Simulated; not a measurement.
# Changed inputs in constrained RPA: TiTl2F6 (started from the K2PtCl6 type) (Fm-3m), part 2 of 2

Wanted: the sensitivity and cost of U and J for TiTl2F6 (started from the K2PtCl6 type) (Fm-3m).

Constrained RPA on LDA, plane waves, PAW.

So far. Step 4 (Changed: accuracy high): On the Ti t2g shell, screening brings the on-site interaction from 16.5 eV down to U = 5.30 eV. Step 5 (Changed: accuracy low): On the Ti t2g shell, screening brings the on-site interaction from 16.5 eV down to U = 5.27 eV.

The structure was built from a prototype and need not be the compound's stable phase.

**6. Changed: volume -3 %**

The cell differs from the one that the last finished run ended in (a 5.854 → 5.795 Å, b 5.854 → 5.795 Å, c 5.854 → 5.795 Å).

Input file input.yaml:

```yaml
crystal:
  lattice:
    - [4.0978364937, 0.0, 4.0978364937]
    - [4.0978364937, 4.0978364937, 0.0]
    - [0.0, 4.0978364937, 4.0978364937]
  atoms:
    - { symbol: Tl, position: [0.25, 0.25, 0.25] }
    - { symbol: Tl, position: [0.75, 0.75, 0.75] }
    - { symbol: Ti, position: [0.0, 0.0, 0.0] }
    - { symbol: F, position: [0.2241743463, 0.2241743463, 0.7758256537] }
    - { symbol: F, position: [0.7758256537, 0.7758256537, 0.2241743463] }
    - { symbol: F, position: [0.2241743463, 0.7758256537, 0.2241743463] }
    - { symbol: F, position: [0.7758256537, 0.2241743463, 0.7758256537] }
    - { symbol: F, position: [0.7758256537, 0.2241743463, 0.2241743463] }
    - { symbol: F, position: [0.2241743463, 0.7758256537, 0.7758256537] }
kpoints:
  mp_grid: { grid: [8, 8, 8] }
hamiltonian:
  xc: lda
scf:
  occupations: { method: gaussian, width: 0.08 }
  n_extra_bands: 19
  max_iter: 150
  lower_state_search: "off"
output:
  crpa:
    kmesh: [4, 4, 4]
    target_bands: [c1, c3]
    projections: [{ species: Ti, l: d, shell: 3, orbitals: [dxz, dyz, dxy] }]
  local_orbitals:
    kmesh: [8, 8, 8]
    orbitals: [{ species: Ti, l: d, shell: 3, orbitals: [dxz, dyz, dxy] }]
    window: { bands: [c1, c3] }
    seedname: lo
```

On the command line:

```sh
> dft run input.yaml --threads 4 --pin off --max-ram 14745MiB --backend cpu --events-out ev --progress --plain --runs-dir out
```

Numbers of over 12 decimals in the logs are rounded to 6 here.

The program printed:

```text
[...]
Crystal: 9 atoms, lattice volume = 137.624 Å³
Basis set: ecut = 420 eV, 2733 PW (Γ)
Bands: 59, of which v1, the nominal top of the filled ones, is band 40 counted from 1 (39 counted from 0)
Symmetry: 48 space group operations
[...]
k-points: 29 of 512
[...]
k-point 28: bands = [... 36 lower, 2.3105, 2.3105, 4.0771, 4.0771, 8.0168, 8.0168, 8.0631, 9.2356, ... 15 higher]
[...]
χ-basis size per q: N_G = 468..531
[...]
Site 2, 3D, 3 of 5 d orbitals (Wannier functions 1, 2, 3; wannier90's mr 2, 3, 5):
      screened: U = 5.2782 eV, U' = 4.3535 eV, J = 0.4440 eV
      screened, to within: U = 1.2e-2 eV, U' = 1.2e-2 eV, J = 7.6e-4 eV
      bare: V = 16.4547 eV, V' = 15.2232 eV, J = 0.5842 eV
[...]
[key lines of the parts left out:]
SCF converged after 8 iterations
Free energy (F): -29513.503446 eV
Fermi energy:    6.016094 eV
```

Wall time 94 s (4 threads of Arm Neoverse V1, shared host); peak memory 1.1 GiB.

This step gave:

- U: 5.278 eV
- U prime (inter-orbital): 4.354 eV
- J: 0.4440 eV
- bare V: 16.45 eV
- bare J: 0.5842 eV
- stated bound on U: 0.01125 eV
- U over bare V: 0.3208
- electrons in the window: 0
- head of the constrained inverse dielectric matrix: 0.3233
- least eigenvalue of the projection's overlap: 0.7681
- target functions: 3
- bands in the sums: 86
- r.m.s. miss of the model bands: 2.47e-5 eV
- width of the target bands: 0.2567 eV
- weight of the projected orbitals in the window: 0.7997

On the Ti t2g shell, screening brings the on-site interaction from 16.5 eV down to U = 5.28 eV.

**7. Changed: volume +6 %**

The cell differs from the one that the last finished run ended in (a 5.795 → 5.969 Å, b 5.795 → 5.969 Å, c 5.795 → 5.969 Å).

Changes to input.yaml since step 6:

```diff
@@ -2,5 +2,5 @@
   lattice:
-    - [4.0978364937, 0.0, 4.0978364937]
-    - [4.0978364937, 4.0978364937, 0.0]
-    - [0.0, 4.0978364937, 4.0978364937]
+    - [4.2208443396, 0.0, 4.2208443396]
+    - [4.2208443396, 4.2208443396, 0.0]
+    - [0.0, 4.2208443396, 4.2208443396]
   atoms:
```

The program printed:

```text
[...]
Crystal: 9 atoms, lattice volume = 150.393 Å³
Basis set: ecut = 420 eV, 2891 PW (Γ)
Bands: 59, of which v1, the nominal top of the filled ones, is band 40 counted from 1 (39 counted from 0)
Symmetry: 48 space group operations
[...]
k-points: 29 of 512
[...]
k-point 28: bands = [... 36 lower, 1.4480, 1.4480, 2.8225, 2.8225, 6.5902, 6.5902, 6.6273, 8.0413, ... 15 higher]
[...]
χ-basis size per q: N_G = 524..560
[...]
Site 2, 3D, 3 of 5 d orbitals (Wannier functions 1, 2, 3; wannier90's mr 2, 3, 5):
      screened: U = 5.3343 eV, U' = 4.3948 eV, J = 0.4496 eV
      screened, to within: U = 1.3e-2 eV, U' = 1.3e-2 eV, J = 7.6e-4 eV
      bare: V = 16.6295 eV, V' = 15.3795 eV, J = 0.5934 eV
[...]
[key lines of the parts left out:]
SCF converged after 8 iterations
Free energy (F): -29513.414426 eV
Fermi energy:    4.702910 eV
```

Run time: 1.7 min. Hardware: 4 threads; peak memory 1.1 GiB.

This step gave:

```
U                                                 : 5.334 eV
U prime (inter-orbital)                           : 4.395 eV
J                                                 : 0.4496 eV
bare V                                            : 16.63 eV
bare J                                            : 0.5934 eV
stated bound on U                                 : 0.01215 eV
U over bare V                                     : 0.3208
electrons in the window                           : 0
head of the constrained inverse dielectric matrix : 0.3394
least eigenvalue of the projection's overlap      : 0.7832
target functions                                  : 3
bands in the sums                                 : 86
r.m.s. miss of the model bands                    : 2.17e-5 eV
width of the target bands                         : 0.1922 eV
weight of the projected orbitals in the window    : 0.8088
```

On the Ti t2g shell, screening brings the on-site interaction from 16.6 eV down to U = 5.33 eV.

**8. Side by side**

Times are wall times on 4 threads of Arm Neoverse V1, shared host, good to a factor of about two.

| run | bare V (eV) | U (eV) | J (eV) | bound on U (eV) | width (eV) | time |
| --- | --- | --- | --- | --- | --- | --- |
| target window | 16.52 | 5.302 | 0.446 | 0.0116 | 0.23 | 94 s |
| 2×2×2 mesh | 16.60 | 5.273 | 0.446 | 0.0118 | 0.23 | 15 s |
| accuracy high | 16.52 | 5.303 | 0.446 | 0.0006 | 0.23 | 2.6 min |
| accuracy low | 16.52 | 5.271 | 0.445 | 0.1328 | 0.23 | 54 s |
| volume -3 % | 16.45 | 5.278 | 0.444 | 0.0112 | 0.26 | 94 s |
| volume +6 % | 16.63 | 5.334 | 0.450 | 0.0121 | 0.19 | 1.7 min |

**9. Outcome**

| Item | Value |
| --- | --- |
| target window | U 5.30 eV, J 0.45 eV |
| 2×2×2 mesh | U 5.27 eV, J 0.45 eV |
| accuracy high | U 5.30 eV, J 0.45 eV |
| accuracy low | U 5.27 eV, J 0.44 eV |
| volume -3 % | U 5.28 eV, J 0.44 eV |
| volume +6 % | U 5.33 eV, J 0.45 eV |

2×2×2 mesh moves U by −0.03 eV at 0.16 times the time. Accuracy high moves U by +0.001 eV (within the solver's bounds, for the mean over orbitals). Accuracy low moves U by −0.03 eV (within the solver's bounds, for the mean over orbitals). Volume -3 % moves U by −0.02 eV. Volume +6 % moves U by +0.03 eV. The printed bound covers the solver alone, not the mesh, and no denser mesh than the base was run. The parent state is non-magnetic and the interaction static (zero frequency); U depends on the window and the orbitals, so it belongs to this model alone. Spin-orbit coupling, which is strong for atoms this heavy, is left out.

[Paths, hosts, dates, memory and timing lines, banners, echoed tables and standing remarks are left out of the program output.]

[Logs are printed without paths, hosts, clocks, repeated set-up lines and the standing remarks that a program may print on its own settings, such as how far it seeks lower states.]

[Runs of the session that timed out or met a known fault of the program may be left out.]

[Hosts, paths, dates, database ids (printed as entryN), source tags and the programs' standing remarks are cut or masked in the printed files.]
